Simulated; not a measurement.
# GaN/AlN: band offsets and transmission through a thin layer, part 3 of 5

Wanted: offsets, T(E) and decay with thickness for GaN/AlN. The lead is GaN zinc blende(111) and the layer set into it AlN zinc blende(111), on a common net of side 3.217 Å (+0.0 % and +3.4 % against typed lattice constants near PBE's). Layer spacings come from each crystal relaxed along the normal on that net, and the joins take bond lengths estimated from both crystals. The first steps treat the bulk crystals alone. PBEsol has lattice constants of its own, so the true strain differs. A measured valence offset exists (0.60 eV, GaN higher) and is compared at the end.

PBEsol DFT, plane waves, PAW files (the session's first sound run).

So far, slowest decay in the lead, at its filling level (Å⁻¹): step 6 (T(E) of the stack, stack GaN 14 / AlN 4, barrier thickness …) 0.117.

### 7. T(E) of the stack, stack GaN 14 / AlN 6, barrier thickness 7.49 Å

Level of this step: PBEsol DFT, plane waves, PAW files; ballistic transmission by layer matching, the first crystal as both leads.

System of this step: GaN (14) / AlN (6). The cell holds 20 atoms: 10 N, 7 Ga and 3 Al. Its edges and angles: a = 3.217 Å, b = 3.217 Å, c = 25.630 Å, α = 93.6°, β = 86.4°, γ = 120.0°. Regions: 0: GaN, 14 atoms (7 N and 7 Ga); 1: AlN, 6 atoms (3 N and 3 Al). The structure's axis is c.

A thicker layer on the same net, with the same lead.

File input.yaml:

```yaml
crystal:
  lattice:
    - [3.217, 0.0, 0.0]
    - [-1.6085, 2.786003724, 0.0]
    - [1.6085, -0.928667908, 25.5625230645]
  atoms:
    - { symbol: "N", position: [0.0, 0.0, 0.0] }
    - { symbol: Ga, position: [0.3250705828, 0.6749294172, 0.0247882517] }
    - { symbol: "N", position: [0.2996389981, 0.7003610019, 0.1010830057] }
    - { symbol: Ga, position: [0.6247095808, 0.3752904192, 0.1258712575] }
    - { symbol: "N", position: [0.5992779962, 0.4007220038, 0.2021660115] }
    - { symbol: Ga, position: [-0.0756514211, 0.0756514211, 0.2269542632] }
    - { symbol: "N", position: [-0.1010830057, 0.1010830057, 0.3032490172] }
    - { symbol: Ga, position: [0.223987577, 0.776012423, 0.3280372689] }
    - { symbol: "N", position: [0.1985559923, 0.8014440077, 0.404332023] }
    - { symbol: Ga, position: [0.5236265751, 0.4763734249, 0.4291202747] }
    - { symbol: "N", position: [0.4981949904, 0.5018050096, 0.5054150287] }
    - { symbol: Ga, position: [-0.1767344268, 0.1767344268, 0.5302032804] }
    - { symbol: "N", position: [-0.2021660115, 0.2021660115, 0.6064980345] }
    - { symbol: Ga, position: [0.1229045713, 0.8770954287, 0.6312862862] }
    - { symbol: "N", position: [0.0977226023, 0.9022773977, 0.706832193] }
    - { symbol: Al, position: [0.4233668941, 0.5766331059, 0.7298993177] }
    - { symbol: "N", position: [0.3985649401, 0.6014350599, 0.8043051796] }
    - { symbol: Al, position: [-0.2757907681, 0.2757907681, 0.8273723043] }
    - { symbol: "N", position: [-0.3005927221, 0.3005927221, 0.9017781662] }
    - { symbol: Al, position: [0.0250515697, 0.9749484303, 0.9248452909] }
kpoints:
  mp_grid: { grid: [12, 12, 1] }
scf:
  occupations: { method: fixed }
  max_iter: 120
hamiltonian:
  xc: pbesol
output:
  eigenvalues: true
  transmission:
    leads: [[6, 8]]
    kpoints: [[0.0, 0.0]]
    e_range: [-1.5, 3.5]
    de: 0.06
  write_potential: true
  write_density: true
  volumetric_format: npy
  elf: true
```

Command:

```console
> dft run input.yaml --threads 4 --pin off --max-ram 16384MiB --backend cpu --events-out ev --progress --plain --runs-dir out
```

Numbers of over 12 decimals in the logs are rounded to 6 here.

Log:

```text
Warning: crystal.symmetry: narrowed to the stabiliser of the k-point mesh — unitary ops 6 → 2; excluded 4 operations that carry a point of the 12×12×1 mesh (shift [0, 0, 0]) off the mesh (the run samples exactly the mesh kpoints.mp_grid names, as under crystal.symmetry.detect: false, and its converged state has the mesh's symmetry, not the crystal's; ε∞, the Born charges and the force constants of a linear response (`dielectric:` by the response, `phonons.method: dfpt`) are averaged over those of the crystal's operations that the state keeps within a tolerance, where `mesh_tensors`, `unaveraged_element` or `gamma_mean_max_change_ev_ang2` stands beside them; [rest of the remark cut]
[...]
Crystal: 20 atoms, lattice volume = 229.106 Å³
Basis set: ecut = 420 eV, 4549 PW (Γ)
Bands: 95, of which v1, the nominal top of the filled ones, is band 75 counted from 1 (74 counted from 0)
Symmetry: 2 space group operations
k-points: 43 of 144 (time reversal used)
[...]
SCF iter   1: F=—  HF=-31577.344100 eV  |F-HF|=—  |Δ(HF+E_count)|=         —  Δρ=1.16e-2  dr2=3.32e-1  ethr=1.77e-3  ⟨swp⟩=4.7  Hψ=13270  notcnv=0  defer=739
[...]
SCF iter   8: F=-31577.250329 eV  HF=-31577.250329 eV  |F-HF|=1.71e-10  |Δ(HF+E_count)|=   5.53e-8  Δρ=2.64e-6  dr2=1.68e-8  ethr=6.67e-11  ⟨swp⟩=14.8  Hψ=19642  notcnv=0
SCF 1 converged in 8 iterations: F = -31577.250329 eV  dr2 = 1.68e-8
[...]
transmission: 4 of 33 steps passed
transmission: 8 of 33 steps passed
[...]
transmission: 33 of 33 steps passed
SCF converged after 8 iterations
Free energy (F): -31577.250329 eV
[...]
Internal energy: -31577.250329 eV  (E = F + TS)
E sigma→0 (E₀):  -31577.250329 eV
Fermi energy:    8.621444 eV
[...]
--- Band table (eV; the first three rows and the last of 43) ---
  k-point 0: bands = [... 71 lower, 8.4855, 8.5927, 8.6214, 8.6214, 10.4543, 11.1966, 11.4646, 12.3132, ... 16 higher]
  k-point 1: bands = [... 71 lower, 8.2853, 8.4187, 8.5561, 8.5612, 11.0330, 11.5835, 11.8421, 12.6204, ... 16 higher]
  k-point 2: bands = [... 71 lower, 8.0317, 8.2258, 8.3859, 8.3863, 11.9510, 12.3035, 12.5849, 13.1187, ... 16 higher]
  k-point 42: bands = [... 71 lower, 7.3016, 7.4574, 7.6560, 7.7129, 11.3151, 12.1441, 12.1823, 13.1257, ... 16 higher]
--- Transmission ---
  basis      : 85 plane waves across, 33 finite elements along
  points     : 1, as listed
[...]
channels       : 0.000000e0 a spin
[...]
slowest decay  : 0.1167 /Å at (0.0000, 0.0000)
  junction   : crystal 0 to crystal 0, 9.04 to 32.02 Å
    transmission   : 0.000000e0 a spin
[...]
```

Elapsed: 29 s, on 4 threads of Arm Neoverse V2, shared host; peak memory 1.1 GiB; 1.9 min of CPU time.

Numbers from this step:

| Item | Value |
| --- | --- |
| free energy | -31577.2503 eV |
| Fermi energy | 8.621 eV |
| gap on the k-mesh | 1.833 eV |
| potential step in the lower lead | 28.5 meV |

One spin. Table of transmission, mean over the listed wavevectors by energy, zero at the highest filled level on the SCF mesh:

| energy (eV) | transmission, mean over the listed wavevectors |
| --- | --- |
| -1.50 | 0.766 |
| -1.32 | 0.690 |
| -1.14 | 0.617 |
| -0.96 | 0.554 |
| -0.84 | 0.514 |
| -0.66 | 0.455 |
| -0.48 | 0.398 |
| -0.30 | 0.337 |
| -0.12 | 0.261 |
| 0.00 | 0.183 |
| 0.06 | 0.123 |
| 0.24 | 0 |
| 0.36 | 0 |
| 0.54 | 0 |
| 0.72 | 0 |
| 0.90 | 0 |
| 1.08 | 0 |
| 1.26 | 0 |
| 1.44 | 0 |
| 1.62 | 0 |
| 1.74 | 0.0853 |
| 1.92 | 0.191 |
| 2.10 | 0.271 |
| 2.28 | 0.349 |
| 2.46 | 0.432 |
| 2.64 | 0.518 |
| 2.82 | 0.605 |
| 2.94 | 0.660 |
| 3.12 | 0.736 |
| 3.30 | 0.801 |
| 3.48 | 0.858 |

Electrostatic potential energy in the ca plane at fractional y = 0.000, with atoms of N and Al within 0.2 Å of it. With pseudopotentials it is smooth inside the atoms' cores, unlike the true potential.

Values in eV, 5 rows by 16 columns, each cell a mean:
```
 -7  13  13  12   9 -11  -9 -10  -4  13  12  11   9  -9   1   5
  6  10  11  10  11  -2  -2   1   2  12  12  11   9 -11  -2  -4
  2   7   8   6  12  11  10   8  -6   7   6  11  12   3   7   6
  5  10  11   9  12   9  10   8 -10   4  -7  10  13  11  11   0
 -9  13  13  11  10  -6  -3   4   2  10   9  11  12   8  10   2
```
Columns run along c (16.0 Å, from fractional 0.00 to 0.62 of the cell; values clipped at the 3rd and 97th percentile), rows up along a (3.2 Å).

Valence density in the ca plane at fractional y = 0.000, with atoms of N and Al within 0.2 Å of it. It is the smooth field of the valence electrons, not physical close to the nuclei.

Ten steps, logarithmic in the rise over the least value, from '0' (0 e/Å³) to '9' (24 e/Å³), each cell a mean:
```
54210000000001489733455310000000000123211123
33200000000001368522455310000000000135521234
12110011110000123211233210000000000135422234
11111122211000111000122211112210000012211123
11111123221000110000012331123321000001000112
22110012210000111000013332234431000000000013
43200000100000122101122221123321000000000013
55210000000001256422343210011110000011100012
```
Columns run along c (16.0 Å, from fractional 0.00 to 0.62 of the cell), rows up along a (3.2 Å).

ELF in the ca plane at fractional y = 0.000, with atoms of N and Al within 0.2 Å of it. It is the smooth field of the valence electrons, not physical close to the nuclei.

Ten even steps from '0' (0.01) to '9' (0.83), each cell a mean:
```
58840000000012200037968961001221001222223687
98620012210011210137978961000010001221124899
54321355531012222225899741012221001221124899
22222578642113432112454322357763101122223689
22222588742123543100122222589985100111112354
76321357642113442101222122599996200111100122
89730023321012222223564322479985100111100122
28840000000011211236999731146653100112111333
```
Columns run along c (16.0 Å, from fractional 0.00 to 0.62 of the cell), rows up along a (3.2 Å).

At the listed wavevectors the lead's channels close after +0.12 eV and open again at +1.68 eV (grid energies). At +1.88 eV, 0.2 eV over the upper of these grid energies, the mean transmission is 0.17, and at -0.08 eV it is 0.24. In the worse lead the potential repeats within 28 meV, which the program flags as too much for a lead, so a field runs through the lead, as a polar stacking gives, or the lead is short.

### 8. Transmission through the layer, stack GaN 14 / AlN 10, barrier thickness 12.48 Å

System of this step: GaN (14) / AlN (10). The cell holds 24 atoms: 12 N, 7 Ga and 5 Al. Its edges and angles: a = 3.217 Å, b = 3.217 Å, c = 30.546 Å, α = 90.0°, β = 90.0°, γ = 120.0°. Regions: 0: GaN, 14 atoms (7 N and 7 Ga); 1: AlN, 10 atoms (5 N and 5 Al). The structure's axis is c.

A thicker layer on the same net, with the same lead.

File input.yaml:

```yaml
crystal:
  lattice:
    - [3.217, 0.0, 0.0]
    - [-1.6085, 2.786003724, 0.0]
    - [0.0, 0.0, 30.5458340001]
  atoms:
    - { symbol: "N", position: [0.0, 0.0, 0.0] }
    - { symbol: Ga, position: [0.3333333333, 0.6666666667, 0.0207442447] }
    - { symbol: "N", position: [0.3333333333, 0.6666666667, 0.0845921138] }
    - { symbol: Ga, position: [0.6666666667, 0.3333333333, 0.1053363585] }
    - { symbol: "N", position: [0.6666666667, 0.3333333333, 0.1691842276] }
    - { symbol: Ga, position: [0.0, 0.0, 0.1899284723] }
    - { symbol: "N", position: [0.0, 0.0, 0.2537763414] }
    - { symbol: Ga, position: [0.3333333333, 0.6666666667, 0.2745205861] }
    - { symbol: "N", position: [0.3333333333, 0.6666666667, 0.3383684552] }
    - { symbol: Ga, position: [0.6666666667, 0.3333333333, 0.3591126999] }
    - { symbol: "N", position: [0.6666666667, 0.3333333333, 0.422960569] }
    - { symbol: Ga, position: [0.0, 0.0, 0.4437048137] }
    - { symbol: "N", position: [0.0, 0.0, 0.5075526828] }
    - { symbol: Ga, position: [0.3333333333, 0.6666666667, 0.5282969275] }
    - { symbol: "N", position: [0.3333333333, 0.6666666667, 0.5915181179] }
    - { symbol: Al, position: [0.6666666667, 0.3333333333, 0.6108220238] }
    - { symbol: "N", position: [0.6666666667, 0.3333333333, 0.6730891585] }
    - { symbol: Al, position: [0.0, 0.0, 0.6923930645] }
    - { symbol: "N", position: [0.0, 0.0, 0.7546601992] }
    - { symbol: Al, position: [0.3333333333, 0.6666666667, 0.7739641052] }
    - { symbol: "N", position: [0.3333333333, 0.6666666667, 0.8362312399] }
    - { symbol: Al, position: [0.6666666667, 0.3333333333, 0.8555351459] }
    - { symbol: "N", position: [0.6666666667, 0.3333333333, 0.9178022806] }
    - { symbol: Al, position: [0.0, 0.0, 0.9371061866] }
kpoints:
  mp_grid: { grid: [12, 12, 1] }
scf:
  occupations: { method: fixed }
  max_iter: 120
hamiltonian:
  xc: pbesol
output:
  eigenvalues: true
  transmission:
    leads: [[6, 8]]
    kpoints: [[0.0, 0.0]]
    e_range: [-1.5, 3.5]
    de: 0.06
  write_potential: true
  write_density: true
  volumetric_format: npy
```

Log:

```text
[...]
Crystal: 24 atoms, lattice volume = 273.769 Å³
Basis set: ecut = 420 eV, 5431 PW (Γ)
Bands: 107, of which v1, the nominal top of the filled ones, is band 83 counted from 1 (82 counted from 0)
Symmetry: 6 space group operations
[...]
k-points: 19 of 144 (time reversal used)
[...]
k-point 18: bands = [... 79 lower, 6.4071, 6.6585, 6.6684, 6.6790, 13.4362, 13.4571, 13.5465, 13.6731, ... 20 higher]
--- Transmission ---
  basis      : 85 plane waves across, 39 finite elements along
  points     : 1, as listed
[...]
channels       : 0.000000e0 a spin
[...]
slowest decay  : 0.1167 /Å at (0.0000, 0.0000)
  junction   : crystal 0 to crystal 0, 9.04 to 37.01 Å
    transmission   : 0.000000e0 a spin
[...]
[key lines of the parts left out:]
SCF converged after 8 iterations
Free energy (F): -33388.895708 eV
Fermi energy:    8.376652 eV
```

Wall time 20 s (4 threads); peak memory 1.1 GiB.

At the listed wavevectors the lead's channels close after +0.12 eV and open again at +1.68 eV (grid energies). At +1.88 eV, 0.2 eV over the upper of these grid energies, the mean transmission is 0.027, and at -0.08 eV it is 0.046. In the worse lead the potential repeats within 40 meV, which the program flags as too much for a lead, so a field runs through the lead, as a polar stacking gives, or the lead is short.

### 9. Transmission through the layer, stack GaN 14 / AlN 12, barrier thickness 14.97 Å

System of this step: GaN (14) / AlN (12). The cell holds 26 atoms: 13 N, 7 Ga and 6 Al. Its edges and angles: a = 3.217 Å, b = 3.217 Å, c = 33.090 Å, α = 92.8°, β = 87.2°, γ = 120.0°. Regions: 0: GaN, 14 atoms (7 N and 7 Ga); 1: AlN, 12 atoms (6 N and 6 Al). The structure's axis is c.

A thicker layer on the same net, with the same lead.

File input.yaml:

```yaml
crystal:
  lattice:
    - [3.217, 0.0, 0.0]
    - [-1.6085, 2.786003724, 0.0]
    - [1.6085, -0.928667908, 33.0374894679]
  atoms:
    - { symbol: "N", position: [0.0, 0.0, 0.0] }
    - { symbol: Ga, position: [0.3269400887, 0.6730599113, 0.0191797339] }
    - { symbol: "N", position: [0.3072625805, 0.6927374195, 0.0782122585] }
    - { symbol: Ga, position: [0.6342026692, 0.3657973308, 0.0973919924] }
    - { symbol: "N", position: [0.614525161, 0.385474839, 0.156424517] }
    - { symbol: Ga, position: [-0.0585347503, 0.0585347503, 0.1756042508] }
    - { symbol: "N", position: [-0.0782122585, 0.0782122585, 0.2346367754] }
    - { symbol: Ga, position: [0.2487278302, 0.7512721698, 0.2538165093] }
    - { symbol: "N", position: [0.229050322, 0.770949678, 0.3128490339] }
    - { symbol: Ga, position: [0.5559904107, 0.4440095893, 0.3320287678] }
    - { symbol: "N", position: [0.5363129025, 0.4636870975, 0.3910612924] }
    - { symbol: Ga, position: [-0.1367470088, 0.1367470088, 0.4102410263] }
    - { symbol: "N", position: [-0.156424517, 0.156424517, 0.4692735509] }
    - { symbol: Ga, position: [0.1705155717, 0.8294844283, 0.4884532848] }
    - { symbol: "N", position: [0.151031202, 0.848968798, 0.5469063941] }
    - { symbol: Al, position: [0.4784151939, 0.5215848061, 0.5647544182] }
    - { symbol: "N", position: [0.459224858, 0.540775142, 0.6223254259] }
    - { symbol: Al, position: [-0.21339115, 0.21339115, 0.64017345] }
    - { symbol: "N", position: [-0.2325814859, 0.2325814859, 0.6977444577] }
    - { symbol: Al, position: [0.0948025061, 0.9051974939, 0.7155924818] }
    - { symbol: "N", position: [0.0756121702, 0.9243878298, 0.7731634895] }
    - { symbol: Al, position: [0.4029961622, 0.5970038378, 0.7910115135] }
    - { symbol: "N", position: [0.3838058263, 0.6161941737, 0.8485825212] }
    - { symbol: Al, position: [-0.2888101818, 0.2888101818, 0.8664305453] }
    - { symbol: "N", position: [-0.3080005177, 0.3080005177, 0.924001553] }
    - { symbol: Al, position: [0.0193834743, 0.9806165257, 0.9418495771] }
kpoints:
  mp_grid: { grid: [12, 12, 1] }
scf:
  occupations: { method: fixed }
  max_iter: 120
hamiltonian:
  xc: pbesol
output:
  eigenvalues: true
  dos: { projected: true, e_range: [-5, 7], de: 0.05 }
  transmission:
    leads: [[6, 8]]
    kpoints: [[0.0, 0.0]]
    e_range: [-1.5, 3.5]
    de: 0.06
  write_potential: true
  write_density: true
  volumetric_format: npy
checkpoint:
  write: b12.run
  compress: false
  write_wavefunctions: false
```

Log:

```text
[...]
Crystal: 26 atoms, lattice volume = 296.101 Å³
Basis set: ecut = 420 eV, 5889 PW (Γ)
Bands: 113, of which v1, the nominal top of the filled ones, is band 87 counted from 1 (86 counted from 0)
Symmetry: 2 space group operations
k-points: 43 of 144 (time reversal used)
[...]
k-point 42: bands = [... 83 lower, 7.0890, 7.1184, 7.3070, 7.3278, 10.6999, 11.2320, 11.6239, 12.1215, ... 22 higher]
--- Transmission ---
  basis      : 85 plane waves across, 43 finite elements along
  points     : 1, as listed
[...]
channels       : 0.000000e0 a spin
[...]
slowest decay  : 0.1167 /Å at (0.0000, 0.0000)
  junction   : crystal 0 to crystal 0, 9.04 to 39.50 Å
    transmission   : 0.000000e0 a spin
[...]
[key lines of the parts left out:]
SCF converged after 8 iterations
Free energy (F): -34294.718120 eV
Fermi energy:    8.282567 eV
```

It took 52 s on 4 threads; peak memory 1.5 GiB; 3.4 min of CPU time.

At the listed wavevectors the lead's channels close after +0.12 eV and open again at +1.68 eV (grid energies). At +1.88 eV, 0.2 eV over the upper of these grid energies, the mean transmission is 0.011, and at -0.08 eV it is 0.019. In the worse lead the potential repeats within 44 meV, which the program flags as too much for a lead, so a field runs through the lead, as a polar stacking gives, or the lead is short.

### 10. Side by side

Times are for 4 threads of Arm Neoverse V2, shared host. The series side by side:

| no. | barrier thickness (Å) | potential step in the lower lead (meV) | time | memory (GiB) |
| --- | --- | --- | --- | --- |
| 1 | 5 | 20.7 | 11 s | 0.79 |
| 2 | 7.49 | 28.5 | 29 s | 1.1 |
| 3 | 12.48 | 39.5 | 20 s | 1.1 |
| 4 | 14.97 | 43.7 | 52 s | 1.5 |

The runs together. The transmission, mean over the listed wavevectors by energy, zero at the highest filled level on the SCF mesh:

| energy (eV) | 5 | 7.49 | 12.48 | 14.97 |
| --- | --- | --- | --- | --- |
| -1.5000 | 0.733 | 0.766 | 0.986 | 0.825 |
| -1.2600 | 0.703 | 0.665 | 0.930 | 0.986 |
| -1.0200 | 0.676 | 0.572 | 0.620 | 0.769 |
| -0.7800 | 0.688 | 0.495 | 0.336 | 0.310 |
| -0.4800 | 0.630 | 0.398 | 0.151 | 0.0910 |
| -0.2400 | 0.562 | 0.315 | 0.0784 | 0.0371 |
| 0.0000 | 0.398 | 0.183 | 0.0303 | 0.0120 |
| 0.2400 | 0 | 0 | 0 | 0 |
| 0.4800 | 0 | 0 | 0 | 0 |
| 0.7200 | 0 | 0 | 0 | 0 |
| 1.0200 | 0 | 0 | 0 | 0 |
| 1.2600 | 0 | 0 | 0 | 0 |
| 1.5000 | 0 | 0 | 0 | 0 |
| 1.7400 | 0.242 | 0.0853 | 0.0126 | 0.00481 |
| 1.9800 | 0.474 | 0.219 | 0.0384 | 0.0157 |
| 2.2200 | 0.583 | 0.323 | 0.0805 | 0.0391 |
| 2.5200 | 0.678 | 0.460 | 0.210 | 0.148 |
| 2.7600 | 0.736 | 0.576 | 0.454 | 0.477 |
| 3.0000 | 0.779 | 0.686 | 0.811 | 0.962 |
| 3.2400 | 0.807 | 0.781 | 0.997 | 0.919 |

### 11. Aligning the bands

This step: Band offsets by the line-up of averaged potentials, PBEsol DFT, plane waves, PAW files.

The middles of both crystals in the thickest stack are taken as bulk-like. The averaged potential there ties each bulk run's band edges to one scale.

File align.yaml:

```yaml
offset:
  left: { bulk: { run: GaN.run }, window: [5.804, 10.972], period: 2.5839 }
  right: { bulk: { run: AlN.run }, window: [22.438, 27.422], period: 2.4917 }
  interface: { run: b12.run, axis: 3 }
```

Command:

```console
> dft align-bands align.yaml -- --threads 4 --pin off
```

Log:

```text
valence offset -0.748 eV, conduction offset +0.601 eV (right less left)
  left: levels by pbesol on the potential of pbesol; from 5.80 to 10.97 Å its average varies by 0.0870 eV and climbs by -0.0870; the bulk's density to 0.00 %
  right: levels by pbesol on the potential of pbesol; from 22.44 to 27.42 Å its average varies by 0.1090 eV and climbs by +0.1090; the bulk's density to 0.00 %
  line-up +0.1735 eV
  of the cell's run: the potential's macroscopic average varies by 0.0870 eV from 5.804 to 10.972 Å, more than 0.03 eV: the crystal is too thin there to have an interior, or the window reaches out of it, or the period is not the layers'; the potential's macroscopic average varies by 0.1090 eV from 22.438 to 27.422 Å, more than 0.03 eV: the crystal is too thin there to have an interior, or the window reaches out of it, or the period is not the layers'
```

The job ended after 0.09 s (4 threads).

This step gave:

* valence-band offset: -0.7479 eV
* conduction-band offset: 0.6011 eV
* line-up of the mean potentials: 0.1735 eV
* climb of the potential across the left window: -0.08696 eV
* climb of the potential across the right window: 0.1090 eV

The valence offset is -0.75 eV. The program warns that the averaged potential varies by up to 0.11 eV inside a window, over its limit of 0.03 eV, so these middles are not quite bulk-like. The climbs have opposite signs, a built-in field, so the offset depends on where the windows lie. By hand: the valence edge lies +4.246 eV from the mean potential in the first crystal and +3.325 eV in the second, and the means differ by +0.173 eV across the join, so the offset is (+3.325) − (+4.246) + (+0.173) = -0.748 eV.

### 12. The alignment as a diagram

This step: Band alignment, PBEsol DFT, plane waves, PAW files.

No new run: the edges on one scale.

Band alignment, in eV, zero at the valence edge of the left side:

|  | conduction bottom | valence top |
| --- | --- | --- |
| GaN (PBEsol) | 1.52 | 0.00 |
| AlN (PBEsol) | 2.12 | -0.75 |

(Part 3 of 5 ends here.)

[Logs are printed without paths, hosts, clocks, repeated set-up lines and the standing remarks that a program may print on its own settings, such as how far it seeks lower states.]

[Hosts, paths, dates, database ids (printed as entryN), source tags and the programs' standing remarks are cut or masked in the printed files.]
